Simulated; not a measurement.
# MoS2 (2H monolayer): converging the G0W0 gap

Aim: see how the G0W0 gap of MoS2 (2H monolayer) on PBEsol moves with empty bands and screening cutoff, and what each rung costs.

Program: an electronic-structure code. Level of theory: G0W0 on PBEsol, plane waves, PAW. Results are calculated unless marked as measured.

## 1. The structure

The cell holds 3 atoms: 1 Mo and 2 S. Its edges and angles: a = 3.117 Å, b = 3.117 Å, c = 29.500 Å, α = 90.0°, β = 90.0°, γ = 120.0°. Vacuum lies along c.

The structure was relaxed with PBEsol-D3(BJ). The runs that relaxed it are not among those shown. The default PAW set here is soft_2. Its files were made with PBE. The Coulomb interaction is cut off across the vacuum.

## 2. 199 empty bands, screening to 50 eV

G0W0 replaces the xc potential by the self-energy, built once from these orbitals. Only a window of levels is corrected, while the sums run over the empty bands that the input names.

input.yaml reads:

```yaml
crystal:
  lattice:
    - [3.1166799325, 0.0, 0.0]
    - [-1.5583399662, 2.699123997, 0.0]
    - [0.0, 0.0, 29.5]
  atoms:
    - { symbol: Mo, position: [0.3333333333, 0.6666666667, 0.5] }
    - { symbol: S, position: [0.6666666667, 0.3333333333, 0.5530285341] }
    - { symbol: S, position: [0.6666666667, 0.3333333333, 0.4469714659] }
  periodic: [true, true, false]
kpoints:
  mp_grid: { grid: [9, 9, 1] }
hamiltonian:
  xc: pbesol
scf:
  occupations: { method: fixed }
gw:
  n_empty_bands: 199
  ecut_chi: 50
  qp_bands: [v2, c2]
  qp_kpoints: band_edges
  screening: { model: contour_deformation }
```

Launch:

```sh
dft run input.yaml --threads 3 --pin off --max-ram 92160MiB --backend cuda --events-out ev --progress --plain --runs-dir out --devices 1 --max-vram 13GiB
```

Numbers of over 12 decimals in the logs are rounded to 6 here.

Output:

```text
GPUs: using 1 of 1 available (devices: 1).
Engine: dft, x86_64-unknown-linux-gnu
Pseudopotentials: kind: paw
Pseudopotential: Mo, paw, valence charge 14, recommended cutoff 420 eV (normal), Mo.paw
Pseudopotential: S, paw, valence charge 6, recommended cutoff 420 eV (normal), S.paw
Functional definition: PBEsol
  exchange = pbesol_x
  correlation = pbesol_c
device memory: the entry about to start is reckoned to put 1.1 GiB on a device that reports 41.6 GiB free (of which the cap on the GPU budget leaves the run 13.0 GiB)
GPU FFT provider: cuFFT
GPU libraries: cuBLAS 13.8.2, cuFFT 12.4.0, cuSOLVER 12.3.4
Crystal: 3 atoms, lattice volume = 248.163 Å³
Basis set: ecut = 420 eV, 4803 PW (Γ)
Bands: 17, of which v1, the nominal top of the filled ones, is band 13 counted from 1 (12 counted from 0)
Symmetry: 12 space group operations
Space group: P-6m2 (ITA 187), of the structure as read, at distance tolerance 6.3e-5 Å
k-points: 12 of 81 (time reversal used)
Non-local potential: Mo, projectors of the file, l = 0: 3, l = 1: 2, l = 2: 2, l = 3: 1
Non-local potential: S, projectors of the file, l = 0: 2, l = 1: 2, l = 2: 2
PAW form: soft (Blöchl's): semilocal exchange-correlation on the pseudo side does not see the compensation charge
PAW frozen core: Mo, regenerated for the run's functional, and the local potential with it (the file was generated under x = pbe(κ = 0.804, μ = 0.219515), c = pbe(β = 0.066725))
PAW frozen core: S, regenerated for the run's functional, and the local potential with it (the file was generated under x = pbe(κ = 0.804, μ = 0.219515), c = pbe(β = 0.066725))
PAW one-centre angular grid: Mo, 590 points (default); XC on 64 Gauss nodes
PAW one-centre angular grid: S, 110 points (default); XC on 64 Gauss nodes
Initial density: superposition of atomic densities (neutral atoms: chi_scale 0, normalization atom), corrected by the library's trained network
Initial wavefunctions: pseudopotential atomic-orbital guess
GPU buffer pool allocated for 115200 grid points (all kernels)
GPU transforms: local potential and band sums: pruned to the plane-wave sphere, on 24×24×200
Functional: x = pbesol(κ = 0.804, μ = 0.123457), c = pbesol(β = 0.046)
SCF iter   1: F=—  HF=-6670.133653 eV  |F-HF|=—  |Δ(HF+E_count)|=         —  Δρ=3.44e-3  dr2=3.97e-2  ethr=1.77e-3  ⟨swp⟩=7.7  Hψ=1452  notcnv=0  defer=24
preconditioner: auto → none  [insulator: Δε(μ)=1.896 eV  Ē_g=8.259 eV  n_scr=16 (ndim 8)  ℏωp=10.0 eV  f_vac=0.761  ε∞_Penn≈2.5]
SCF iter   2: F=—  HF=-6670.156876 eV  |F-HF|=—  |Δ(HF+E_count)|=   2.32e-2  Δρ=4.58e-3  dr2=1.62e-1  ethr=1.53e-4  ⟨swp⟩=4.6  Hψ=588  notcnv=0  defer=24
SCF iter   3: F=—  HF=-6670.135277 eV  |F-HF|=—  |Δ(HF+E_count)|=   2.16e-2  Δρ=1.33e-3  dr2=4.56e-3  ethr=1.53e-4  ⟨swp⟩=3.9  Hψ=402  notcnv=0  defer=24
SCF iter   4: F=—  HF=-6670.136458 eV  |F-HF|=—  |Δ(HF+E_count)|=   1.18e-3  Δρ=3.46e-4  dr2=2.03e-4  ethr=1.75e-5  ⟨swp⟩=3.2  Hψ=480  notcnv=0  defer=24
SCF iter   5: F=—  HF=-6670.136609 eV  |F-HF|=—  |Δ(HF+E_count)|=   1.51e-4  Δρ=7.06e-5  dr2=2.36e-5  ethr=7.82e-7  ⟨swp⟩=3.7  Hψ=473  notcnv=0  defer=24
SCF iter   6: F=—  HF=-6670.136608 eV  |F-HF|=—  |Δ(HF+E_count)|=   1.46e-6  Δρ=2.52e-5  dr2=3.31e-6  ethr=9.08e-8  ⟨swp⟩=2.4  Hψ=347  notcnv=0  defer=24
SCF iter   7: F=-6670.136608 eV  HF=-6670.136608 eV  |F-HF|=3.71e-8  |Δ(HF+E_count)|=   1.89e-7  Δρ=5.63e-6  dr2=7.46e-8  ethr=3.85e-10  ⟨swp⟩=10.9  Hψ=1571  notcnv=0
SCF 1 converged in 7 iterations: F = -6670.136608 eV  dr2 = 7.46e-8
  greatest PAW one-centre occupation: 0.999 electrons in one spin orbital (limit 2), on the Mo atom at site 0 (counted from 0), in its partial waves of l = 0
device memory: the entry about to start is reckoned to put 1.2 GiB (of the 1.3 GiB reckoned in all, the device holds 0.1 GiB already) on a device that reports 41.5 GiB free (of which the cap on the GPU budget leaves the run 12.9 GiB)
NSCF: frozen V_eff on 12 k-points, pencils in batches of 32, up to order 68
the band table was solved once the SCF had ended and its energy, with any forces and stress, was formed, with the checks that follow a solve (1930 applications of the Hamiltonian). They found nothing against the state; the energy, forces and stress were not computed again (output.eigenvalues in the input reference)
device memory: the entry about to start is reckoned to put 4.8 GiB on a device that reports 44.3 GiB free (of which the cap on the GPU budget leaves the run 13.0 GiB)
NSCF: frozen V_eff on 12 k-points
G₀W₀ screening: q 1/12
[... further progress lines ...]
device memory: the entry about to start is reckoned to put 0.6 GiB on a device that reports 44.7 GiB free (of which the cap on the GPU budget leaves the run 13.0 GiB)
NSCF: frozen V_eff on 1 k-points
SCF converged after 7 iterations
Free energy (F): -6670.136608 eV
Harris-Foulkes:  -6670.136608 eV  (|F-HF|=3.71e-8)
Internal energy: -6670.136608 eV  (E = F + TS)
E sigma→0 (E₀):  -6670.136608 eV
Fermi energy:    -5.935946 eV
--- Per-component energies (eV) ---
  E_band       = -576.460089
  E_kinetic    = 657.634339
  E_local      = -45021.513381  (includes V_loc(G=0)·N_el)
  E_nonlocal   = 201.462851
  E_hartree    = 22072.900956
  E_xc         = -376.064977
  E_vxc        = -405.045537  (∫ρ·V_xc dr)
  E_paw        = -4311.979954  (= ΣΔE_a)
  E_vpaw       = -154.814739  (= ΣTr[D̂ρ^β])
  E_aug_tail   = 0.000033  (compensation charges beyond the density's cutoff)
  E_ewald      = 20107.090329
  E_core_change = 0.333198  (= ΣΔE_core)
  E_smearing   = -0.000000  (= −TS)
  E_closure    = -0.000000  (closes the sum)
  Σ components = -6670.136608   (vs F -6670.136608, Δ=0.00e0)
--- Band table (eV; the first three rows and the last of 12) ---
  k-point 0: bands = [... 9 lower, -7.8758, -7.3525, -7.3525, -6.1023, -2.9845, -2.9845, -2.7226, -2.7226]
  k-point 1: bands = [... 9 lower, -8.3200, -7.6534, -7.0172, -6.1762, -3.2441, -3.1995, -2.9399, -2.6616]
  k-point 2: bands = [... 9 lower, -8.2605, -7.7792, -7.1948, -6.6077, -3.7533, -3.3442, -3.0274, -2.0572]
  k-point 11: bands = [... 9 lower, -9.5141, -8.9438, -8.1766, -5.9359, -4.0395, -2.9306, -2.1765, -0.7003]
--- G₀W₀: contour deformation, 6 samples at zero and on the imaginary axis and 2 off it, 81 q-points, 199 empty bands' worth ---
  eigenvalues of the whole cell's RPA ε∞ on this k-mesh (on a slab, of 1 + 4πα/V) = 1.1677, 3.8710, 3.8710; static W/v taken at q = 0 is 0.474322
  bands read: the sum over 212 bands ends inside a degenerate multiplet in 1 slot, whose members it reads at an even weight; the widest, k=0: bands 212 to 213 (counted from 1) at 1/2 each
  gw.qp_kpoints: band_edges: 12 of 12 stored k-points solved, in 1 pass; an edge of the gap read off the rows below is read off those points alone
    ik  band        ε_KS         Σx   Σc(E_QP)       V_xc       Z   E_QP_lin       E_QP  E_QP is
     0    12     -7.3525   -20.3515     1.7087   -18.8491  0.7299    -7.1471    -7.1462  root
     0    13     -6.1023   -18.5192     1.1305   -17.5139  0.7303    -5.9774    -5.9771  root
     0    14     -2.9845   -13.6839    -3.7714   -18.4668  0.7313    -1.9410    -1.9730  root
     0    15     -2.9845   -13.6839    -3.7714   -18.4668  0.7313    -1.9410    -1.9730  root
     1    12     -7.0172   -18.5971     2.1367   -16.3709  0.7337    -7.1069    -7.1066  root
     1    13     -6.1762   -18.8453     1.1828   -17.8095  0.7293    -6.0296    -6.0292  root
     1    14     -3.2441   -13.3472    -3.6244   -17.8830  0.7263    -2.3049    -2.3327  root
     1    15     -3.1995   -13.7423    -3.8357   -18.6121  0.7370    -2.1337    -2.1654  root
     2    12     -7.1948   -18.0642     2.4600   -15.3932  0.7283    -7.4070    -7.4059  root
     2    13     -6.6077   -19.2707     1.3862   -18.0550  0.7247    -6.4378    -6.4372  root
     2    14     -3.7533   -13.1467    -3.5688   -17.6219  0.7342    -2.8229    -2.8469  root
     2    15     -3.3442   -14.4101    -3.6348   -19.0311  0.7239    -2.3260    -2.3580  root
     3    12     -7.1652   -19.5945     2.1478   -17.4886  0.7270    -7.1234    -7.1233  root
     3    13     -7.0073   -18.8279     1.5429   -17.4059  0.7228    -6.8868    -6.8864  root
     3    14     -3.5493   -15.4065    -3.8208   -20.3031  0.7239    -2.4364    -2.4735  root
     3    15     -3.5482   -13.9654    -3.8708   -18.8192  0.7270    -2.5340    -2.5652  root
     4    12     -6.8055   -18.9647     2.1234   -16.8129  0.7336    -6.8338    -6.8338  root
     4    13     -6.7046   -18.2287     1.5363   -16.7169  0.7334    -6.6801    -6.6801  root
     4    14     -3.4743   -16.5535    -4.1438   -21.8674  0.7187    -2.2568    -2.3043  root
     4    15     -3.0699   -15.1577    -4.3401   -20.5592  0.7127    -1.9610    -2.0086  root
     5    12     -6.8412   -18.3866     2.2835   -15.9518  0.7350    -6.9931    -6.9925  root
     5    13     -6.4328   -19.3131     1.3216   -18.1671  0.7262    -6.2580    -6.2573  root
     5    14     -3.7228   -13.1241    -3.4856   -17.5046  0.7342    -2.8045    -2.8279  root
     5    15     -3.3321   -13.8322    -3.9694   -18.8686  0.7404    -2.2319    -2.2651  root
[...]
10    12     -7.8773   -19.3599     2.8143   -16.4070  0.7092    -8.0166    -8.0160  root
    10    13     -6.2348   -19.1858     0.9653   -18.4622  0.7311    -5.9942    -5.9931  root
    10    14     -3.6944   -15.9032    -3.6628   -20.6361  0.7252    -2.5884    -2.6243  root
    10    15     -2.7178   -12.8443    -4.2158   -18.0908  0.7306    -1.6504    -1.6872  root
    11    12     -8.1766   -19.9780     2.9690   -16.9115  0.6966    -8.2745    -8.2741  root
    11    13     -5.9359   -19.2342     0.6562   -18.8715  0.7330    -5.6438    -5.6424  root
    11    14     -4.0395   -16.1551    -3.4371   -20.6788  0.7311    -2.9208    -2.9529  root
    11    15     -2.9306   -12.5251    -4.1366   -17.6780  0.7345    -1.8810    -1.9143  root
```

Run time: 19 s. Hardware: 1 × NVIDIA H100 80GB HBM3 (shared by 6 runs) with 3 threads of AMD EPYC 7R13 (Zen 3), shared host; peak memory 1.4 GiB.

In the SCF lines HF is the Harris–Foulkes energy and dr2 the Hartree energy of the density residual, in eV; the loop may stop once dr2 is under the threshold and the program's other checks hold. Hψ counts applications of the Hamiltonian.

This step gave:

- bands summed: 212
- plane waves in the screening matrix: 197
- q-points in the mesh: 81
- G0W0 gap on the mesh: 2.624 eV
- k of the valence top: 0.3333, 0.3333, 0
- k of the conduction bottom: 0.1111, 0.2222, 0
- starting gap on the mesh: 1.896 eV
- Z at the valence top: 0.7330
- Z at the conduction bottom: 0.7362
- least direct G0W0 gap on the computed points: 2.690 eV

The gap on the mesh goes from 1.90 eV to 2.62 eV, a correction of +0.73 eV, though a band edge has moved to another state.

## 3. 481 empty bands, screening to 90 eV

Bands and screening cutoff are moved together, since each hides the error of the other.

input.yaml: that of step 2 with these lines changed.

```diff
@@ -16,5 +16,6 @@
   occupations: { method: fixed }
+  convergence: { dr2_threshold: 1.0e-10 }
 gw:
-  n_empty_bands: 199
-  ecut_chi: 50
+  n_empty_bands: 481
+  ecut_chi: 90.0
   qp_bands: [v2, c2]
```

Output:

```text
GPUs: using 1 of 1 available (devices: 1).
[...]
GPU FFT provider: cuFFT
GPU libraries: cuBLAS 13.8.2, cuFFT 12.4.0, cuSOLVER 12.3.4
Crystal: 3 atoms, lattice volume = 248.163 Å³
Basis set: ecut = 420 eV, 4803 PW (Γ)
Bands: 17, of which v1, the nominal top of the filled ones, is band 13 counted from 1 (12 counted from 0)
[... 1 set-up line as in the run before ...]
[...]
k-points: 12 of 81 (time reversal used)
[...]
GPU buffer pool allocated for 115200 grid points (all kernels)
[...]
SCF iter   1: F=—  HF=-6670.133653 eV  |F-HF|=—  |Δ(HF+E_count)|=         —  Δρ=3.44e-3  dr2=3.97e-2  ethr=1.77e-3  ⟨swp⟩=7.7  Hψ=1452  notcnv=0  defer=24
[...]
SCF iter  10: F=-6670.136608 eV  HF=-6670.136608 eV  |F-HF|=5.46e-12  |Δ(HF+E_count)|=  3.73e-11  Δρ=8.62e-8  dr2=2.98e-11  ethr=1.00e-12  ⟨swp⟩=9.2  Hψ=1337  notcnv=0
SCF 1 converged in 10 iterations: F = -6670.136608 eV  dr2 = 2.98e-11
[...]
NSCF: frozen V_eff on 12 k-points, pencils in batches of 32, up to order 68
[...]
NSCF: frozen V_eff on 12 k-points
G₀W₀ screening: q 1/12
[... further progress lines ...]
[...]
SCF converged after 10 iterations
Free energy (F): -6670.136608 eV
[...]
Internal energy: -6670.136608 eV  (E = F + TS)
E sigma→0 (E₀):  -6670.136608 eV
Fermi energy:    -5.935975 eV
[...]
--- Band table (eV; the first three rows and the last of 12) ---
  k-point 0: bands = [... 9 lower, -7.8758, -7.3525, -7.3525, -6.1023, -2.9845, -2.9845, -2.7226, -2.7226]
  k-point 1: bands = [... 9 lower, -8.3200, -7.6534, -7.0171, -6.1762, -3.2441, -3.1995, -2.9398, -2.6616]
  k-point 2: bands = [... 9 lower, -8.2605, -7.7792, -7.1947, -6.6077, -3.7533, -3.3442, -3.0274, -2.0572]
  k-point 11: bands = [... 9 lower, -9.5140, -8.9438, -8.1765, -5.9360, -4.0396, -2.9306, -2.1766, -0.7003]
[...]
0    12     -7.3525   -20.3516     1.3978   -18.8492  0.7242    -7.4573    -7.4571  root
     0    13     -6.1023   -18.5193     0.8652   -17.5139  0.7247    -6.2428    -6.2424  root
     0    14     -2.9845   -13.6839    -4.0699   -18.4668  0.7251    -2.2571    -2.2715  root
     0    15     -2.9845   -13.6839    -4.0699   -18.4668  0.7251    -2.2571    -2.2715  root
     1    12     -7.0171   -18.5970     1.8511   -16.3708  0.7282    -7.3957    -7.3922  root
     1    13     -6.1762   -18.8454     0.9105   -17.8095  0.7236    -6.3019    -6.3015  root
     1    14     -3.2441   -13.3472    -3.9074   -17.8830  0.7199    -2.6038    -2.6156  root
     1    15     -3.1995   -13.7423    -4.1198   -18.6121  0.7312    -2.4343    -2.4495  root
[...]
11    12     -8.1765   -19.9781     2.6969   -16.9116  0.6917    -8.5514    -8.5461  root
    11    13     -5.9360   -19.2343     0.3709   -18.8715  0.7275    -5.9278    -5.9278  root
    11    14     -4.0396   -16.1552    -3.7362   -20.6788  0.7244    -3.2371    -3.2521  root
    11    15     -2.9306   -12.5251    -4.3790   -17.6780  0.7296    -2.1389    -2.1568  root
```

Run time: 60 s. Hardware: 1 × NVIDIA H100 80GB HBM3 (shared by 6 runs) with 3 threads; peak memory 2.1 GiB; 88 s of CPU time.

This step gave:

| Property | Result |
| --- | --- |
| bands summed | 494 |
| plane waves in the screening matrix | 519 |
| q-points in the mesh | 81 |
| G0W0 gap on the mesh | 2.649 eV |
| k of the valence top | 0.3333, 0.3333, 0 |
| k of the conduction bottom | 0.1111, 0.2222, 0 |
| starting gap on the mesh | 1.896 eV |
| Z at the valence top | 0.7275 |
| Z at the conduction bottom | 0.7305 |
| least direct G0W0 gap on the computed points | 2.676 eV |

Against the run with 9×9×1 mesh, 199 empty bands, screening to 50 eV, the gap moves by +0.03 eV.

## 4. Convergence and cost

Times are wall times on 1 × NVIDIA H100 80GB HBM3 (shared by 6 runs) with 3 threads of AMD EPYC 7R13 (Zen 3), shared host, good to a factor of about two.

| mesh | files | frequency | bands summed | cutoff (eV) | start (eV) | G0W0 (eV) | time | host memory (GiB) |
| --- | --- | --- | --- | --- | --- | --- | --- | --- |
| 9×9×1 | default PAW | contour deformation | 212 | 50 | 1.896 | 2.624 | 19 s | 1.4 |
| 9×9×1 | default PAW | contour deformation | 494 | 90 | 1.896 | 2.649 | 60 s | 2.1 |

How the two edges are built up, in eV (the quasiparticle level is the starting level plus Σx plus Σc less Vxc):

| run | edge | start | Σx | Σc | Vxc | Z | QP |
| --- | --- | --- | --- | --- | --- | --- | --- |
| 212 bands | valence top | -5.94 | -19.23 | 0.66 | -18.87 | 0.73 | -5.64 |
| 212 bands | conduction bottom | -3.95 | -13.49 | -3.48 | -17.90 | 0.74 | -3.02 |
| 494 bands | valence top | -5.94 | -19.23 | 0.37 | -18.87 | 0.73 | -5.93 |
| 494 bands | conduction bottom | -3.95 | -13.49 | -3.75 | -17.90 | 0.73 | -3.28 |

 Where G0W0 reorders the edges (212 bands and 494 bands), the two states listed lie further apart at the start than the starting gap.

## 5. What came out

| Property | Result |
| --- | --- |
| 212 bands, 50 eV | 2.624 eV |
| 494 bands, 90 eV | 2.649 eV |
| estimated limit in bands and cutoff | 2.67 eV |
| mesh and start | 9×9×1, PBEsol |

A line in one over the bands through the two rungs gives 2.67 eV, +0.02 eV from the top rung; with two points alone it is an unchecked estimate. The rungs stand 0.04 eV (212 bands) and 0.02 eV (494 bands) from it. From 212 to 494 bands the gap moves by +0.03 eV while the time grows 3.2-fold. Σc changes by −0.29 eV at the valence top and −0.26 eV at the conduction bottom, so the levels themselves move more than the gap between them. The mesh in the plane is coarse for a sheet; gap and any exciton binding can still move on denser ones. The many-body steps are scalar-relativistic: spin-orbit coupling is not in them.

[Paths, hosts, dates, memory and timing lines, banners, echoed tables and standing remarks are left out of the program output.]

[Logs are printed without paths, hosts, clocks, repeated set-up lines and the standing remarks that a program may print on its own settings, such as how far it seeks lower states.]

[Runs of the session that timed out or met a known fault of the program may be left out.]

[Cells called generated may have been cut or substituted from an entry of the Crystallography Open Database or the Materials Project.]

[Hosts, paths, dates, database ids (printed as entryN), source tags and the programs' standing remarks are cut or masked in the printed files.]
